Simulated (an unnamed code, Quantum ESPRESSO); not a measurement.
# Work function of Fe(110), 5 layers, part 2 of 6

Wanted: work functions and the surface dipole of Fe(110), 5 layers at several levels, with their cost.

Quantum ESPRESSO 7.5; plane-wave DFT, PBE, GBRV ultrasoft pseudopotentials; geometry and cross-check by the unnamed code with PAW datasets.

So far. Step 2 (Relaxation with the unnamed code): The relaxation lowers the energy by 5 meV an atom. Held were the atoms numbered 3; the forces quoted are those on the free ones.

**3. Ground state**

One self-consistent run gives the Fermi level and the density from which pp.x builds the potential.

Level of this step: plane-wave DFT, PBE, GBRV ultrasoft pseudopotentials (Quantum ESPRESSO 7.5).

Contents of scf.in:

```
&control
  prefix = 'scf'
  outdir = './out'
  pseudo_dir = './pseudo'
  calculation = 'scf'
  tprnfor = .true.
/
&system
  ibrav = 0
  nat = 5
  ntyp = 1
  ecutwfc = 40
  ecutrho = 200
  occupations = 'smearing'
  smearing = 'mv'
  degauss = 0.02
  nspin = 2
  starting_magnetization(1) = 0.42
/
&electrons
  conv_thr = 1e-07
  mixing_beta = 0.4
  electron_maxstep = 120
  mixing_mode = 'local-TF'
/
ATOMIC_SPECIES
  Fe  55.8450  fe_pbe_v1.5.uspp.F.UPF
CELL_PARAMETERS angstrom
  2.02939646200000 -1.43500000000000 0.00000000000000
  2.02939646200000 1.43500000000000 0.00000000000000
  0.00000000000000 0.00000000000000 24.11758584800000
ATOMIC_POSITIONS crystal
  Fe  0.000000000000 0.000000000000 0.335938582689
  Fe  0.500000000000 0.500000000000 0.417651966807
  Fe  0.000000000000 0.000000000000 0.500000000000
  Fe  0.500000000000 0.500000000000 0.582348014287
  Fe  0.000000000000 0.000000000000 0.664061483707
K_POINTS automatic
  12 12 1 0 0 0
```

Run with:

```console
OMP_NUM_THREADS=1 mpirun -n 4 pw.x -nk 4 -in scf.in > scf.out
```

Output:

```text
Program PWSCF v.7.5 starts
[citation notice left out]

     Parallel version (MPI & OpenMP), running on       4 processor cores
     Number of MPI processes:                 4
     Threads/MPI process:                     1

     MPI processes distributed on     1 nodes
[...]
Current dimensions of program PWSCF are:
     Max number of different atomic species (ntypx) = 10
     Max number of k-points (npk) =  40000
     Max angular momentum in pseudopotentials (lmaxx) =  4
     Message from routine setup:
     using ibrav=0 with symmetry is DISCOURAGED, use correct ibrav instead

     K-points division:     npool     =       4
     Subspace diagonalization in iterative solution of the eigenvalue problem:
     a serial algorithm will be used

     G-vector sticks info
     --------------------
     sticks:   dense  smooth     PW     G-vecs:    dense   smooth      PW
     Sum         333     265     91                45341    32451    6505

     Using Slab Decomposition

     bravais-lattice index     =            0
     lattice parameter (alat)  =       4.6969  a.u.
     unit-cell volume          =     947.9365 (a.u.)^3
     number of atoms/cell      =            5
     number of atomic types    =            1
     number of electrons       =        80.00
     number of Kohn-Sham states=           48
     kinetic-energy cutoff     =      40.0000  Ry
     charge density cutoff     =     200.0000  Ry
     scf convergence threshold =      1.0E-07
     mixing beta               =       0.4000
     number of iterations used =            8  local-TF  mixing
     Exchange-correlation=  SLA  PW   PBX  PBC
                           (   1   4   3   4   0   0   0)

     celldm(1)=   4.696901  celldm(2)=   0.000000  celldm(3)=   0.000000
     celldm(4)=   0.000000  celldm(5)=   0.000000  celldm(6)=   0.000000

     crystal axes: (cart. coord. in units of alat)
               a(1) = (   0.816497  -0.577350   0.000000 )
               a(2) = (   0.816497   0.577350   0.000000 )
               a(3) = (   0.000000   0.000000   9.703341 )

     reciprocal axes: (cart. coord. in units 2 pi/alat)
               b(1) = (  0.612372 -0.866025  0.000000 )
               b(2) = (  0.612372  0.866025 -0.000000 )
               b(3) = ( -0.000000  0.000000  0.103057 )

     PseudoPot. # 1 for Fe read from file:
     ./pseudo/fe_pbe_v1.5.uspp.F.UPF
     Pseudo is Ultrasoft + core correction, Zval = 16.0
     Generated by new atomic code, or converted to UPF format
     Using radial grid of  861 points,  6 beta functions with:
                l(1) =   0
                l(2) =   0
                l(3) =   1
                l(4) =   1
                l(5) =   2
                l(6) =   2
     Q(r) pseudized with  8 coefficients,  rinner =    1.000   1.000   1.000
                                                       1.000   1.000

     atomic species   valence    mass     pseudopotential
     Fe               16.00    55.84500     Fe( 1.00)

     Starting magnetic structure
     atomic species   magnetization
     Fe              0.420

      8 Sym. Ops., with inversion, found

   Cartesian axes

     site n.     atom                  positions (alat units)
         1        Fe     tau(   1) = (   0.0000000   0.0000000   3.2597267  )
         2        Fe     tau(   2) = (   0.8164966   0.0000000   4.0526196  )
         3        Fe     tau(   3) = (   0.0000000   0.0000000   4.8516706  )
         4        Fe     tau(   4) = (   0.8164966   0.0000000   5.6507215  )
         5        Fe     tau(   5) = (   0.0000000   0.0000000   6.4436152  )

     number of k points=    43  Marzari-Vanderbilt smearing, width (Ry)=  0.0200
                       cart. coord. in units 2pi/alat
        k(    1) = (   0.0000000   0.0000000   0.0000000), wk =   0.0069444
        k(    2) = (   0.0510310   0.0721688   0.0000000), wk =   0.0277778
        k(    3) = (   0.1020621   0.1443376   0.0000000), wk =   0.0277778
        k(    4) = (   0.1530931   0.2165064   0.0000000), wk =   0.0277778
        k(    5) = (   0.2041241   0.2886751   0.0000000), wk =   0.0277778
        k(    6) = (   0.2551552   0.3608439   0.0000000), wk =   0.0277778
        k(    7) = (  -0.3061862  -0.4330127   0.0000000), wk =   0.0138889
        k(    8) = (   0.1020621  -0.0000000   0.0000000), wk =   0.0138889
        k(    9) = (   0.1530931   0.0721688   0.0000000), wk =   0.0277778
        k(   10) = (   0.2041241   0.1443376   0.0000000), wk =   0.0277778
[...]
k(   43) = (  -0.6123724   0.0000000   0.0000000), wk =   0.0069444

     Dense  grid:    45341 G-vectors     FFT dimensions: (  24,  24, 216)

     Smooth grid:    32451 G-vectors     FFT dimensions: (  20,  20, 192)

     Check: negative core charge=   -0.000038
     Generating pointlists ...
     new r_m :   0.4046 (alat units)  1.9003 (a.u.) for type    1

     Initial potential from superposition of free atoms

     starting charge      75.0000, renormalised to      80.0000

     negative rho (up, down):  2.655E-04 1.084E-04
     Starting wfcs are   65 randomized atomic wfcs

     Self-consistent Calculation

     iteration #  1     ecut=    40.00 Ry     beta= 0.40
     Davidson diagonalization with overlap
     ethr =  1.00E-02,  avg # of iterations =  2.8

     negative rho (up, down):  2.161E-02 2.379E-03

     total energy              =   -1250.72412846 Ry
     estimated scf accuracy    <      13.39909976 Ry

     total magnetization       =    14.92 Bohr mag/cell
     absolute magnetization    =    15.47 Bohr mag/cell

     iteration #  2     ecut=    40.00 Ry     beta= 0.40
[...]
negative rho (up, down):  2.365E-02 1.304E-02

[...]
total energy              =   -1250.50181870 Ry
     estimated scf accuracy    <       3.30509324 Ry

     total magnetization       =    14.61 Bohr mag/cell
     absolute magnetization    =    15.03 Bohr mag/cell

     iteration #  3     ecut=    40.00 Ry     beta= 0.40
[...]
negative rho (up, down):  2.100E-02 1.186E-02

[...]
total energy              =   -1251.63145675 Ry
     estimated scf accuracy    <       1.11060928 Ry

     total magnetization       =    13.22 Bohr mag/cell
[...]
iteration # 14     ecut=    40.00 Ry     beta= 0.40
[...]
negative rho (up, down):  7.756E-04 1.157E-03

[...]
total energy              =   -1251.60098987 Ry
     estimated scf accuracy    <       0.00033978 Ry

     total magnetization       =    12.28 Bohr mag/cell
     absolute magnetization    =    12.88 Bohr mag/cell

     iteration # 15     ecut=    40.00 Ry     beta= 0.40
[...]
negative rho (up, down):  6.135E-04 1.015E-03

[...]
total energy              =   -1251.60100712 Ry
     estimated scf accuracy    <       0.00003643 Ry

     total magnetization       =    12.28 Bohr mag/cell
     absolute magnetization    =    12.87 Bohr mag/cell

     iteration # 16     ecut=    40.00 Ry     beta= 0.40
[...]
negative rho (up, down):  4.874E-04 9.016E-04

[...]
total energy              =   -1251.60100006 Ry
     estimated scf accuracy    <       0.00006720 Ry

     total magnetization       =    12.29 Bohr mag/cell
     absolute magnetization    =    12.88 Bohr mag/cell

     iteration # 17     ecut=    40.00 Ry     beta= 0.40
[...]
negative rho (up, down):  4.531E-04 8.706E-04

[...]
total energy              =   -1251.60101137 Ry
     estimated scf accuracy    <       0.00000894 Ry

     total magnetization       =    12.29 Bohr mag/cell
     absolute magnetization    =    12.89 Bohr mag/cell

     iteration # 18     ecut=    40.00 Ry     beta= 0.40
[...]
negative rho (up, down):  4.516E-04 8.698E-04

[...]
total energy              =   -1251.60101107 Ry
     estimated scf accuracy    <       0.00000394 Ry

     total magnetization       =    12.29 Bohr mag/cell
     absolute magnetization    =    12.89 Bohr mag/cell

     iteration # 19     ecut=    40.00 Ry     beta= 0.40
[...]
negative rho (up, down):  4.550E-04 8.745E-04

[...]
total energy              =   -1251.60101151 Ry
     estimated scf accuracy    <       0.00000028 Ry

     total magnetization       =    12.29 Bohr mag/cell
     absolute magnetization    =    12.89 Bohr mag/cell

     iteration # 20     ecut=    40.00 Ry     beta= 0.40
[...]
negative rho (up, down):  4.567E-04 8.768E-04

[...]
total energy              =   -1251.60101145 Ry
     estimated scf accuracy    <       0.00000063 Ry

     total magnetization       =    12.29 Bohr mag/cell
     absolute magnetization    =    12.89 Bohr mag/cell

     iteration # 21     ecut=    40.00 Ry     beta= 0.40
[...]
negative rho (up, down):  4.560E-04 8.761E-04

     Magnetic moment per site  (integrated on atomic sphere of radius R)
     atom   1 (R=0.405)  charge= 14.2654  magn=  2.6614
     atom   2 (R=0.405)  charge= 14.3410  magn=  2.3841
     atom   3 (R=0.405)  charge= 14.3336  magn=  2.2993
     atom   4 (R=0.405)  charge= 14.3410  magn=  2.3841
     atom   5 (R=0.405)  charge= 14.2654  magn=  2.6614

[...]
End of self-consistent calculation

 ------ SPIN UP ------------

          k = 0.0000 0.0000 0.0000 (  4061 PWs)   bands (ev):

   -83.5685 -83.5685 -83.4281 -83.4139 -83.3600 -49.7751 -49.7691 -49.5435
   -49.4428 -49.4409 -49.4114 -49.3613 -49.3613 -49.3489 -49.3136 -49.2933
   -49.2931 -49.2726 -49.2470 -49.2368  -3.4385  -2.5756  -1.3062  -0.4182
    -0.2115   1.3250   1.4829   1.7895   2.0811   2.1563   2.2262   2.3347
     2.3754   2.3865   2.7655   2.7840   3.3834   3.3928   3.4563   3.5166
     3.5175   3.5452   3.5691   3.5776   3.6249   3.6625   3.7539   4.2107

          k = 0.0510 0.0722 0.0000 (  4065 PWs)   bands (ev):

   -83.5661 -83.5661 -83.4253 -83.4118 -83.3586 -49.7711 -49.7663 -49.5451
   -49.4583 -49.4451 -49.4123 -49.3710 -49.3708 -49.3510 -49.3298 -49.3029
   -49.3006 -49.2681 -49.2569 -49.2430  -3.2322  -2.3789  -1.1208  -0.2506
    -0.0703   1.3487   1.4996   1.8017   2.0547   2.0829   2.1502   2.2896
     2.3939   2.4117   2.5969   2.8507   3.2708   3.3287   3.3688   3.3965
     3.4115   3.5229   3.5607   3.6115   3.6573   3.6919   3.8921   3.9167

          k = 0.1021 0.1443 0.0000 (  4071 PWs)   bands (ev):

   -83.5595 -83.5595 -83.4175 -83.4063 -83.3547 -49.7606 -49.7588 -49.5532
   -49.4993 -49.4645 -49.4266 -49.3938 -49.3890 -49.3702 -49.3671 -49.3203
   -49.3121 -49.2879 -49.2646 -49.2464  -2.6380  -1.8263  -0.6270   0.1885
     0.3100   1.3810   1.4986   1.7907   1.8839   1.9647   2.0880   2.1324
     2.1449   2.4324   2.5529   2.8440   3.0177   3.2318   3.3307   3.3602
     3.4042   3.5046   3.5265   3.6019   3.7171   3.7547   3.9626   4.0543

          k = 0.1531 0.2165 0.0000 (  4059 PWs)   bands (ev):

   -83.5505 -83.5505 -83.4066 -83.3986 -83.3497 -49.7494 -49.7483 -49.5784
   -49.5580 -49.5017 -49.4642 -49.4365 -49.4160 -49.3936 -49.3904 -49.3345
   -49.3248 -49.3091 -49.2649 -49.2464  -1.7438  -1.0636  -0.0904   0.6067
     0.7708   1.3634   1.4317   1.6383   1.7762   1.9484   2.0122   2.0586
     2.0918   2.2128   2.2651   3.2096   3.2627   3.3338   3.3733   3.4210
     3.4898   3.5269   3.5991   3.6797   3.7823   3.8360   3.9990   4.1951

          k = 0.2041 0.2887 0.0000 (  4062 PWs)   bands (ev):

   -83.5414 -83.5414 -83.3953 -83.3910 -83.3451 -49.7417 -49.7406 -49.6223
   -49.6193 -49.5413 -49.5124 -49.4925 -49.4368 -49.4055 -49.3930 -49.3468
   -49.3391 -49.3125 -49.2672 -49.2450  -0.7587  -0.4152   0.1071   0.5991
     0.9228   1.4152   1.4471   1.5051   1.5894   1.7437   1.8155   2.1549
     2.2879   2.7374   2.8408   3.3006   3.4020   3.5231   3.5686   3.5916
     3.6752   3.7104   3.8111   3.8761   3.9623   4.0235   4.0588   4.5805

          k = 0.2552 0.3608 0.0000 (  4043 PWs)   bands (ev):

   -83.5348 -83.5348 -83.3867 -83.3854 -83.3421 -49.7405 -49.7381 -49.6652
   -49.6618 -49.5697 -49.5525 -49.5329 -49.4381 -49.4152 -49.3892 -49.3535
   -49.3519 -49.3127 -49.2696 -49.2435  -0.1397  -0.0993   0.1305   0.4626
     0.8082   1.3658   1.3931   1.4412   1.4639   1.5179   1.9432   2.3765
     2.6772   3.2983   3.3651   3.4384   3.4878   3.5920   3.6046   3.6496
     3.8646   3.8971   4.0015   4.2133   4.3321   4.6712   4.8655   5.2000

[...]
the Fermi energy is     4.6923 ev

!    total energy              =   -1251.60101154 Ry
     estimated scf accuracy    <       0.00000001 Ry
     smearing contrib. (-TS)   =       0.00471360 Ry
     internal energy E=F+TS    =   -1251.60572514 Ry

     The total energy is F=E-TS. E is the sum of the following terms:
     one-electron contribution =  -10991.93925752 Ry
     hartree contribution      =    5504.55973820 Ry
     xc contribution           =    -146.05628650 Ry
     ewald contribution        =    4381.83008069 Ry

     total magnetization       =    12.29 Bohr mag/cell
     absolute magnetization    =    12.89 Bohr mag/cell

     convergence has been achieved in  21 iterations

     negative rho (up, down):  4.560E-04 8.761E-04

     Forces acting on atoms (cartesian axes, Ry/au):

     atom    1 type  1   force =     0.00000000    0.00000000   -0.00076861
     atom    2 type  1   force =     0.00000000    0.00000000    0.00062351
     atom    3 type  1   force =     0.00000000    0.00000000    0.00000000
     atom    4 type  1   force =     0.00000000    0.00000000   -0.00062351
     atom    5 type  1   force =     0.00000000    0.00000000    0.00076861

     Total force =     0.001400     Total SCF correction =     0.000131

[...]
=------------------------------------------------------------------------------=
   JOB DONE.
=------------------------------------------------------------------------------=
```

Numbers from this step:

* free energy: -17028.8993 eV
* Fermi energy: 4.692 eV
* magnetization: 12.29 μB
* absolute magnetization: 12.89 μB
* site moments: 2.661, 2.384, 2.299, 2.384, 2.661 μB

The run needed 21 iterations to bring the estimated error under 1e-07 Ry; the largest force on any atom, held or free, is 0.02 eV/Å. The cell keeps a moment of 12.3 μB.

**4. Electrostatic potential**

The vacuum level is read from the electrostatic potential (plot_num = 11), averaged over planes.

Contents of pot.in:

```
&inputpp
  prefix = 'scf'
  outdir = './out'
  filplot = 'pot.dat'
  plot_num = 11
/
```

Run with:

```console
OMP_NUM_THREADS=1 mpirun -n 4 pp.x -in pot.in > pot.out
```

Output:

```text
[banner, memory and clock lines left out]
Program POST-PROC v.7.5 starts

          URL

     ./out/scf.save/

     IMPORTANT: XC functional enforced from input :
     Exchange-correlation= PBE
                           (   1   4   3   4   0   0   0)
     Any further DFT definition will be discarded
     Please, verify this is what you really want

     Check: negative core charge=   -0.000038

     negative rho (up, down):  4.560E-04 8.761E-04

     Calling punch_plot, plot_num =  11
     Writing data to file  pot.dat
     Message from routine chdens:
     namelist plot not found or invalid, exiting
```

This step gave:

| Item | Value |
| --- | --- |
| work function of the upper face | 4.726 eV |
| slope of the potential above | 4.28e-4 eV/Å |
| upper vacuum line continued to the top atoms, over the Fermi level | 4.723 eV |
| work function of the lower face | 4.726 eV |
| slope of the potential below | -2.78e-4 eV/Å |
| lower vacuum line continued to the bottom atoms, over the Fermi level | 4.724 eV |

The potential energy, planar mean oscillates, so the rows of the table below give means over windows of 2.01 Å about each position, cut where the curve ends. Its maxima inside the range that stand out by 2 % of the span (Å: eV): 9.0: -1.41, 11.1: -1.13, 13.1: -1.13, 15.1: -1.41. Its minima: 8.2: -24.4, 10.0: -24.5, 12.1: -24.5, 14.1: -24.5, 16.0: -24.4.

Electrostatic potential energy of an electron; zero at the Fermi level. The potential energy, planar mean by z; means over each step:

z (Å), potential energy, planar mean (eV) and a bar from the least value:
```
     1.00        4.7 ##############################
     3.01        4.7 ##############################
     5.02        4.7 ##############################
     7.03       -3.1 ################
     9.04      -11.8 
    11.05      -11.5 #
    13.06      -11.5 #
    15.07      -11.8 
    17.08       -3.0 ################
    19.09        4.7 ##############################
    21.10        4.7 ##############################
    23.11        4.7 ##############################
```

Electrostatic potential energy in the ca plane at fractional y = 0.000, with atoms of Fe within 0.2 Å of it. With pseudopotentials it is smooth inside the atoms' cores, unlike the true potential.

Ten even steps from '0' (-107 eV) to '9' (5 eV), each cell a mean:
```
99999996203899999961048999998510589999999999
99999998546899999985479999999754799999999999
99999999889999999998899999999988999999999999
99999999999999999999999999999999999999999999
99999999989999999999899999999998999999999999
99999998768999999987689999999876899999999999
99999997214899999962158999999621589999999999
99999996002799999950038999998400489999999999
```
Columns run along c (16.0 Å, from fractional 0.21 to 0.87 of the cell; values clipped at the 3rd and 97th percentile), rows up along a (2.5 Å). Atoms in or near the plane, at fractional coordinates: Fe at (0.34, 0.00), Fe at (0.50, 0.00), Fe at (0.66, 0.00).

The vacuum is flat to 0.4 meV/Å, so its level is well defined. Inside the slab the curve depends on the local part of the pseudopotentials; only the vacuum level has a meaning of its own.

**5. Planar and running averages**

A running mean over one period damps the atomic wiggles and leaves the mean of this pseudopotential's potential.

Contents of avg.in:

```
1
pot.dat
1.0
475
3
3.8350035115
```

Run with:

```console
OMP_NUM_THREADS=1 average.x < avg.in > avg.out
```

Output:

```text
[banner, memory and clock lines left out]
Program AVERAGE v.7.5 starts

          URL

     Reading header from file  pot.dat
     Reading data from file  pot.dat
     Output written to file avg.dat

[...]
```

This step gave:

* average.x's running mean inside the slab, on the run's own zero: -6.677 eV
* mean potential by an exact Fourier window inside the slab, on the run's own zero: -6.664 eV

The potential energy (planar mean) oscillates, so the rows of the table below give means over windows of 1.98 Å about each position, cut where the curve ends. Its maxima inside the range that stand out by 2 % of the span (Å: eV): 9.1: -1.36, 11.0: -1.19, 13.0: -1.12, 15.0: -1.36. Its minima: 8.1: -24.5, 10.1: -24.5, 12.1: -24.4, 14.1: -24.5, 16.0: -24.5.

Electrostatic potential energy of an electron; zero at the Fermi level; window 2.0294 Å. Table of potential energy by z; means over each step:

| z (Å) | planar mean (eV) | running mean (eV) |
| --- | --- | --- |
| 0.99 | 4.73 | 4.73 |
| 2.97 | 4.73 | 4.73 |
| 4.95 | 4.68 | 4.61 |
| 6.93 | -1.49 | -2.56 |
| 8.91 | -11.6 | -11.5 |
| 10.89 | -11.3 | -11.4 |
| 12.87 | -11.3 | -11.4 |
| 14.85 | -11.6 | -11.5 |
| 16.83 | -6.54 | -5.31 |
| 18.81 | 4.61 | 4.45 |
| 20.79 | 4.72 | 4.72 |
| 22.77 | 4.73 | 4.73 |

Where the running mean is not flat inside, average.x's window, rounded to the grid, doesn't match the spacings there.

(Continued in part 3 of 6.)

[Logs are printed without paths, hosts, clocks, repeated set-up lines and the standing remarks that a program may print on its own settings, such as how far it seeks lower states.]

[Hosts, paths, dates, database ids (printed as entryN), source tags and the programs' standing remarks are cut or masked in the printed files.]

[Maps of the electrostatic potential energy from the unnamed code leave out the sawtooth potential of an applied field or a dipole correction, so their vacuum need not be flat; planar profiles and work functions include it.]
